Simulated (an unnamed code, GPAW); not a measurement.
# Cutoff, mesh and smearing for puckered GeS bilayer, AB, part 2 of 3

How do cutoff, mesh, smearing and the dipole layer change the work function of puckered GeS bilayer, AB? Where a layer proves gapped, the work function hangs on where the smearing puts the Fermi level, and the band edges take its place.

GPAW 26.7.0 and the unnamed code; unnamed-code plane waves; layer without images along its normal, relaxation of atoms and in-plane cell, with D3(BJ) dispersion; PAW set soft_1 (the session's first sound run).

So far. Step 2 (Relaxing the atoms): The relaxation lowered the energy of the cell by 0.0912 eV.

### 3. Plane waves, PBE

With the geometry fixed, the planar mean of the potential gives the vacuum level on each side.

This step: GPAW, PAW setups; slab in vacuum (GPAW 26.7.0).

The cell differs from the one that the last finished run ended in (c 39.560 → 25.967 Å).

run.py

```python
import json
import numpy as np
from ase import Atoms
from gpaw import GPAW, PW

slab = Atoms(
    ['Ge', 'S', 'S', 'Ge', 'Ge', 'S', 'S', 'Ge'],
    positions=[
        [0.24962, 0.00000, 9.00000],
        [1.88222, 1.84814, 9.22683],
        [4.03880, -0.00000, 11.36168],
        [2.41188, 1.84814, 11.60317],
        [0.26624, 1.84814, 14.36384],
        [1.89317, -0.00000, 14.60533],
        [4.02786, 1.84814, 16.74019],
        [2.39526, 0.00000, 16.96701]],
    cell=[[4.29126, 0.0, 0.0], [0.0, 3.69627, 0.0], [0.0, 0.0, 25.967]],
    pbc=[True, True, False])

slab.calc = GPAW(mode=PW(400), xc='PBE', kpts={'size': (6, 8, 1), 'gamma': True},
                 occupations={'name': 'fermi-dirac', 'width': 0.05}, nbands='200%',
                 convergence={'density': 1e-05}, maxiter=200,
                 poissonsolver={'dipolelayer': 'xy'},
                 symmetry={'tolerance': 1e-3}, txt='slab.txt')
result = {}
energy = slab.get_potential_energy()
fermi = slab.calc.get_fermi_level()
v = slab.calc.get_electrostatic_potential().mean((0, 1)) - fermi
n = slab.calc.get_pseudo_density().mean((0, 1))
L = slab.cell[2, 2]
z = np.arange(len(v)) * L / len(v)
low, high = slab.positions[:, 2].min(), slab.positions[:, 2].max()
below, above = np.interp([low - 6.8, high + 6.8], z, v)
slopes = [np.interp(x, z, np.gradient(v, z)) for x in (low - 6.8, high + 6.8)]
eps = np.array([[slab.calc.get_eigenvalues(k, s) for k in range(len(slab.calc.get_ibz_k_points()))]
                for s in range(slab.calc.get_number_of_spins())]) - fermi
top, bottom = eps[eps < 0].max(), eps[eps > 0].min()
dipole = slab.get_dipole_moment()[2]
print(f'energy {energy:.4f} eV, Fermi level {fermi:.4f} eV, dipole {dipole:.5f} e A')
print(f'potential 6.8 A off the faces, from the Fermi level: lower {below:.4f} eV, upper {above:.4f} eV')
print(f'slope of the potential there: lower {slopes[0]:.5f}, upper {slopes[1]:.5f} eV/A')
print(f'nearest levels on the mesh: {top:.4f} and {bottom:.4f} eV')
print('magnetic moment', round(slab.get_magnetic_moment(), 3))
result.update(energy=energy, fermi=fermi, dipole=dipole, below=below, above=above, slopes=slopes, edges=[top, bottom],
              z=z.tolist(), v=v.tolist(), n=n.tolist(), positions=slab.positions.tolist(),
              forces=slab.get_forces(apply_constraint=False).tolist(), moments=slab.get_magnetic_moments().tolist())
json.dump(result, open('result.json', 'w'))
```

Started as:

```bash
$ OMP_NUM_THREADS=1 OPENBLAS_NUM_THREADS=1 python run.py
```

The log of the run:

```text
energy -36.3774 eV, Fermi level 0.0304 eV, dipole 0.00323 e A
potential 6.8 A off the faces, from the Fermi level: lower 4.1868 eV, upper 4.1868 eV
slope of the potential there: lower -0.00023, upper 0.00023 eV/A
nearest levels on the mesh: -0.7187 and 0.7006 eV
magnetic moment 0.0
```

Numbers from this step:

```
dipole along the normal                    : 0.003233 e·Å
levels nearest the Fermi level on the mesh : -0.7187, 0.7006 eV from the Fermi level
upper work function                        : 4.187 eV
lower work function                        : 4.187 eV
upper ionisation energy                    : 4.905 eV
```

Electrostatic potential energy of an electron (without an applied field's), less the Fermi level, planar mean against z:

```tsv
z (Å)	electrostatic potential energy of an electron (without an applied field's), less the Fermi level, planar mean (eV)
0.0	4.19
0.5	4.19
1.0	4.19
1.5	4.19
2.0	4.19
2.5	4.19
3.0	4.19
3.5	4.19
4.0	4.19
4.5	4.19
5.0	4.19
5.5	4.18
6.0	4.18
6.5	4.16
7.0	4.07
7.5	3.68
8.0	2.05
8.5	-4.47
9.0	-18.2
9.5	-11.6
10.0	-0.489
10.5	0.353
11.0	-8.63
11.5	-19.4
12.0	-6.93
12.5	1.12
13.0	2.78
13.5	0.862
14.0	-7.86
14.5	-19.7
15.0	-7.66
15.5	0.532
16.0	-0.822
16.5	-12.7
17.0	-17.5
17.5	-3.74
18.0	2.22
18.5	3.73
19.0	4.08
19.5	4.16
20.0	4.18
20.5	4.18
21.0	4.19
21.5	4.19
22.0	4.19
22.5	4.19
23.0	4.19
23.5	4.19
24.0	4.19
24.5	4.19
25.0	4.19
25.5	4.19
```

The pseudo valence density, planar mean oscillates, so the rows of the table below give means over windows of 1 Å about each position, cut where the curve ends. Its maxima inside the range that stand out by 2 % of the span (Å: e/Å³): 8.7: 0.323, 9.5: 0.377, 11.0: 0.370, 11.9: 0.314, 14.1: 0.314, 14.9: 0.370, 16.4: 0.377, 17.3: 0.323. Its minima: 9.1: 0.228, 10.4: 0.185, 11.7: 0.242, 13.0: 0.0676, 14.3: 0.242, 15.6: 0.185, 16.9: 0.228.

The pseudo valence density, planar mean by z; means over each step:

```tsv
z (Å)	pseudo valence density, planar mean (e/Å³)
5	2.5e-5
6	4.3e-4
7	0.00820
8	0.121
9	0.291
10	0.250
11	0.298
12	0.247
13	0.0951
14	0.250
15	0.297
16	0.255
17	0.289
18	0.112
19	0.00750
20	3.9e-4
21	2.2e-5
```

Force by atom:

```tsv
atom	x (eV/Å)	y (eV/Å)	z (eV/Å)	size
Ge1	-0.0093	0.0000	-0.0551	0.0558
S2	0.0187	0.0000	-0.0360	0.0406
S3	-0.0067	0.0000	0.0279	0.0286
Ge4	-0.0025	0.0000	-0.0146	0.0149
Ge5	-0.0024	0.0000	0.0147	0.0149
S6	-0.0067	0.0000	-0.0279	0.0287
S7	0.0187	0.0000	0.0360	0.0406
Ge8	-0.0094	0.0000	0.0550	0.0558
```

The layer is gapped, so the Fermi level lies somewhere inside the gap, set by smearing and numerics, and these work functions are no property of the material; the band edges below the vacuum level are. The potential is flat to 2.3e-4 eV/Å where it is read, so the vacuum is wide enough. The geometry is the other program's minimum (found with a dispersion term); here the largest force on a free atom is 0.056 eV/Å.

### 4. Cutoff 200

The cutoff limits how sharply the smooth valence waves can vary, which tells mostly near the atoms.

Edit run.py of step 3 so:

```diff
@@ -19,3 +19,3 @@
 
-slab.calc = GPAW(mode=PW(400), xc='PBE', kpts={'size': (6, 8, 1), 'gamma': True},
+slab.calc = GPAW(mode=PW(200), xc='PBE', kpts={'size': (6, 8, 1), 'gamma': True},
                  occupations={'name': 'fermi-dirac', 'width': 0.05}, nbands='200%',
```

The log of the run:

```text
energy -36.2039 eV, Fermi level 0.0359 eV, dipole 0.00323 e A
potential 6.8 A off the faces, from the Fermi level: lower 4.1832 eV, upper 4.1832 eV
slope of the potential there: lower -0.00023, upper 0.00023 eV/A
nearest levels on the mesh: -0.7220 and 0.7037 eV
magnetic moment 0.0
```

The run finished. A setting was moved off its sound value on purpose, so it serves as a test and not as the result.

The fault put into the input: a cutoff under that of the base run: the energy of the cell lies 0.17 eV from the base value, and the gap on the mesh is 1.43 eV against 1.42 (ecut = 200).

The two runs compared:

```tsv
quantity	this run	sound run	difference
dipole along the normal (e·Å)	0.0032292	0.0032331	-3.9e-6
upper work function (eV)	4.1832	4.1868	-0.00354
lower work function (eV)	4.1832	4.1868	-0.00358
upper ionisation energy (eV)	4.9052	4.9055	-2.7e-4
```

### 5. Cutoff 300

The cutoff limits how sharply the smooth valence waves can vary, which tells mostly near the atoms.

Edit run.py of step 4 so:

```diff
@@ -19,3 +19,3 @@
 
-slab.calc = GPAW(mode=PW(200), xc='PBE', kpts={'size': (6, 8, 1), 'gamma': True},
+slab.calc = GPAW(mode=PW(300), xc='PBE', kpts={'size': (6, 8, 1), 'gamma': True},
                  occupations={'name': 'fermi-dirac', 'width': 0.05}, nbands='200%',
```

The log of the run:

```text
energy -36.3049 eV, Fermi level 0.0312 eV, dipole 0.00323 e A
potential 6.8 A off the faces, from the Fermi level: lower 4.1865 eV, upper 4.1865 eV
slope of the potential there: lower -0.00017, upper 0.00017 eV/A
nearest levels on the mesh: -0.7184 and 0.7004 eV
magnetic moment 0.0
```

The run finished. A setting was moved off its sound value on purpose, so it serves as a test and not as the result.

The fault put into the input: a cutoff under that of the base run: the energy of the cell lies 0.073 eV from the base value, and the gap on the mesh is 1.42 eV against 1.42 (ecut = 300).

Side by side:

```tsv
quantity	this run	sound run	difference
dipole along the normal (e·Å)	0.0032320	0.0032331	-1.1e-6
upper work function (eV)	4.1865	4.1868	-2.7e-4
lower work function (eV)	4.1865	4.1868	-2.8e-4
upper ionisation energy (eV)	4.9050	4.9055	-5.1e-4
```

### 6. Cutoff 700: ecut = 700

The cutoff limits how sharply the smooth valence waves can vary, which tells mostly near the atoms.

Edit run.py of step 5 so:

```diff
@@ -19,3 +19,3 @@
 
-slab.calc = GPAW(mode=PW(300), xc='PBE', kpts={'size': (6, 8, 1), 'gamma': True},
+slab.calc = GPAW(mode=PW(700), xc='PBE', kpts={'size': (6, 8, 1), 'gamma': True},
                  occupations={'name': 'fermi-dirac', 'width': 0.05}, nbands='200%',
```

The log of the run:

```text
energy -36.4474 eV, Fermi level 0.0300 eV, dipole 0.00324 e A
potential 6.8 A off the faces, from the Fermi level: lower 4.1870 eV, upper 4.1870 eV
slope of the potential there: lower -0.00022, upper 0.00022 eV/A
nearest levels on the mesh: -0.7182 and 0.7000 eV
magnetic moment 0.0
```

Numbers from this step:

```yaml
dipole_along_the_normal: 0.003235 e·Å
levels_nearest_the_fermi_level_on_the_mesh: -0.7182, 0.7000 eV from the Fermi level
```

The electrostatic potential energy of an electron (without an applied field's), less the Fermi level, planar mean oscillates, so the rows of the table below give means over windows of 1 Å about each position, cut where the curve ends. Its maxima inside the range that stand out by 2 % of the span (Å: eV): 10.3: 1.05, 13.0: 2.79, 15.7: 1.05. Its minima: 9.2: -19.8, 11.4: -19.7, 14.5: -19.7, 16.8: -19.8.

Electrostatic potential energy of an electron (without an applied field's), less the Fermi level, planar mean against z; means over each step:

```tsv
z (Å)	electrostatic potential energy of an electron (without an applied field's), less the Fermi level, planar mean (eV)
0	4.19
1	4.19
2	4.19
3	4.19
4	4.19
5	4.19
6	4.18
7	4.02
8	1.23
9	-14.3
10	-2.19
11	-9.43
12	-8.03
13	2.21
14	-8.68
15	-8.76
16	-2.62
17	-14.1
18	1.48
19	4.04
20	4.18
21	4.19
22	4.19
23	4.19
24	4.19
25	4.19
```

The pseudo valence density, planar mean oscillates, so the rows of the table below give means over windows of 1 Å about each position, cut where the curve ends. Its maxima inside the range that stand out by 2 % of the span (Å: e/Å³): 8.6: 0.321, 9.4: 0.370, 11.0: 0.370, 12.0: 0.316, 14.0: 0.316, 14.9: 0.370, 16.6: 0.370, 17.4: 0.321. Its minima: 9.1: 0.228, 10.2: 0.183, 11.5: 0.229, 13.0: 0.0677, 14.4: 0.229, 15.7: 0.183, 16.9: 0.228.

Table of pseudo valence density, planar mean by z; means over each step:

```tsv
z (Å)	pseudo valence density, planar mean (e/Å³)
5	2.4e-5
6	4.2e-4
7	0.00791
8	0.121
9	0.291
10	0.249
11	0.300
12	0.249
13	0.0916
14	0.252
15	0.297
16	0.255
17	0.289
18	0.112
19	0.00704
20	3.9e-4
21	2.2e-5
```

Force by atom:

```tsv
atom	x (eV/Å)	y (eV/Å)	z (eV/Å)	size
Ge1	-0.0099	0.0000	-0.0548	0.0557
S2	0.0194	0.0000	-0.0367	0.0415
S3	-0.0062	0.0000	0.0284	0.0291
Ge4	-0.0032	0.0000	-0.0149	0.0153
Ge5	-0.0031	0.0000	0.0146	0.0149
S6	-0.0063	0.0000	-0.0287	0.0293
S7	0.0194	0.0000	0.0368	0.0416
Ge8	-0.0099	0.0000	0.0550	0.0559
```

The highest filled level lies 0.718 eV under the Fermi level, so the ionisation energy from the upper face is 4.187 + 0.718 = 4.905 eV, against 4.905 eV in the base run.

### 7. K mesh 2×3

The mesh in the plane samples the bands: a metal's Fermi level needs it dense, and band edges must lie on it.

Edit run.py of step 6 so:

```diff
@@ -19,3 +19,3 @@
 
-slab.calc = GPAW(mode=PW(700), xc='PBE', kpts={'size': (6, 8, 1), 'gamma': True},
+slab.calc = GPAW(mode=PW(400), xc='PBE', kpts={'size': (2, 3, 1), 'gamma': True},
                  occupations={'name': 'fermi-dirac', 'width': 0.05}, nbands='200%',
```

The log of the run:

```text
energy -36.3123 eV, Fermi level 0.0363 eV, dipole 0.00322 e A
potential 6.8 A off the faces, from the Fermi level: lower 4.1664 eV, upper 4.1665 eV
slope of the potential there: lower -0.00023, upper 0.00023 eV/A
nearest levels on the mesh: -0.7030 and 0.7042 eV
magnetic moment 0.0
```

The run finished with changed settings (kpts = [2, 3]); it serves as a test.

Side by side:

```tsv
quantity	this run	sound run	difference
dipole along the normal (e·Å)	0.0032248	0.0032331	-8.3e-6
upper work function (eV)	4.1665	4.1868	-0.0203
lower work function (eV)	4.1664	4.1868	-0.0204
upper ionisation energy (eV)	4.8695	4.9055	-0.0359
```

One result that differs is the upper ionisation energy, 4.87 eV against 4.91 eV.

### 8. K mesh 4×5

The mesh in the plane samples the bands: a metal's Fermi level needs it dense, and band edges must lie on it.

Edit run.py of step 7 so:

```diff
@@ -19,3 +19,3 @@
 
-slab.calc = GPAW(mode=PW(400), xc='PBE', kpts={'size': (2, 3, 1), 'gamma': True},
+slab.calc = GPAW(mode=PW(400), xc='PBE', kpts={'size': (4, 5, 1), 'gamma': True},
                  occupations={'name': 'fermi-dirac', 'width': 0.05}, nbands='200%',
```

The log of the run:

```text
energy -36.3981 eV, Fermi level 0.0177 eV, dipole 0.00324 e A
potential 6.8 A off the faces, from the Fermi level: lower 4.1978 eV, upper 4.1977 eV
slope of the potential there: lower -0.00023, upper 0.00023 eV/A
nearest levels on the mesh: -0.7065 and 0.7144 eV
magnetic moment 0.0
```

The run finished with changed settings (kpts = [4, 5]); it serves as a test.

Side by side:

```tsv
quantity	this run	sound run	difference
dipole along the normal (e·Å)	0.0032400	0.0032331	6.9e-6
upper work function (eV)	4.1977	4.1868	0.0109
lower work function (eV)	4.1978	4.1868	0.0110
upper ionisation energy (eV)	4.9042	4.9055	-0.00123
```

### 9. K mesh 9×12: kpts = [9, 12]

The mesh in the plane samples the bands: a metal's Fermi level needs it dense, and band edges must lie on it.

Edit run.py of step 8 so:

```diff
@@ -19,3 +19,3 @@
 
-slab.calc = GPAW(mode=PW(400), xc='PBE', kpts={'size': (4, 5, 1), 'gamma': True},
+slab.calc = GPAW(mode=PW(400), xc='PBE', kpts={'size': (9, 12, 1), 'gamma': True},
                  occupations={'name': 'fermi-dirac', 'width': 0.05}, nbands='200%',
```

The log of the run:

```text
energy -36.3773 eV, Fermi level 0.0309 eV, dipole 0.00324 e A
potential 6.8 A off the faces, from the Fermi level: lower 4.1863 eV, upper 4.1862 eV
slope of the potential there: lower -0.00023, upper 0.00023 eV/A
nearest levels on the mesh: -0.7193 and 0.7000 eV
magnetic moment 0.0
```

Numbers from this step:

```yaml
dipole_along_the_normal: 0.003236 e·Å
levels_nearest_the_fermi_level_on_the_mesh: -0.7193, 0.7000 eV from the Fermi level
upper_work_function: 4.186 eV
lower_work_function: 4.186 eV
upper_ionisation_energy: 4.906 eV
```

The electrostatic potential energy of an electron (without an applied field's), less the Fermi level, planar mean oscillates, so the rows of the table below give means over windows of 1 Å about each position, cut where the curve ends. Its maxima inside the range that stand out by 2 % of the span (Å: eV): 10.3: 1.05, 13.0: 2.79, 15.7: 1.05. Its minima: 9.2: -19.6, 11.5: -19.7, 14.5: -19.7, 16.8: -19.6.

Table of electrostatic potential energy of an electron (without an applied field's), less the Fermi level, planar mean by z; means over each step:

```tsv
z (Å)	electrostatic potential energy of an electron (without an applied field's), less the Fermi level, planar mean (eV)
0	4.19
1	4.19
2	4.19
3	4.19
4	4.19
5	4.18
6	4.18
7	4.02
8	1.23
9	-14.3
10	-2.22
11	-9.41
12	-8.01
13	2.20
14	-8.68
15	-8.76
16	-2.66
17	-14.0
18	1.49
19	4.04
20	4.18
21	4.18
22	4.19
23	4.19
24	4.19
25	4.19
```

The highest filled level lies 0.719 eV under the Fermi level, so the ionisation energy from the upper face is 4.186 + 0.719 = 4.906 eV, against 4.905 eV in the base run.

### 10. Scheme Fermi-Dirac, smearing 0.01

Smearing changes the occupations near the Fermi level, and with them the level itself. Smearing helps the SCF of a metal converge, but it blurs occupations at band edges near the Fermi level.

Edit run.py of step 9 so:

```diff
@@ -19,4 +19,4 @@
 
-slab.calc = GPAW(mode=PW(400), xc='PBE', kpts={'size': (9, 12, 1), 'gamma': True},
-                 occupations={'name': 'fermi-dirac', 'width': 0.05}, nbands='200%',
+slab.calc = GPAW(mode=PW(400), xc='PBE', kpts={'size': (6, 8, 1), 'gamma': True},
+                 occupations={'name': 'fermi-dirac', 'width': 0.01}, nbands='200%',
                  convergence={'density': 1e-05}, maxiter=200,
```

The log of the run:

```text
energy -36.3774 eV, Fermi level -0.1242 eV, dipole 0.00323 e A
potential 6.8 A off the faces, from the Fermi level: lower 4.3413 eV, upper 4.3413 eV
slope of the potential there: lower -0.00023, upper 0.00023 eV/A
nearest levels on the mesh: -0.5642 and 0.8551 eV
magnetic moment 0.0
```

Numbers from this step:

```yaml
dipole_along_the_normal: 0.003233 e·Å
levels_nearest_the_fermi_level_on_the_mesh: -0.5642, 0.8551 eV from the Fermi level
upper_work_function: 4.341 eV
lower_work_function: 4.341 eV
upper_ionisation_energy: 4.905 eV
```

(Continued in part 3 of 3.)

[Logs are printed without paths, hosts, clocks, repeated set-up lines and the standing remarks that a program may print on its own settings, such as how far it seeks lower states.]

[Hosts, paths, dates, database ids (printed as entryN), source tags and the programs' standing remarks are cut or masked in the printed files.]
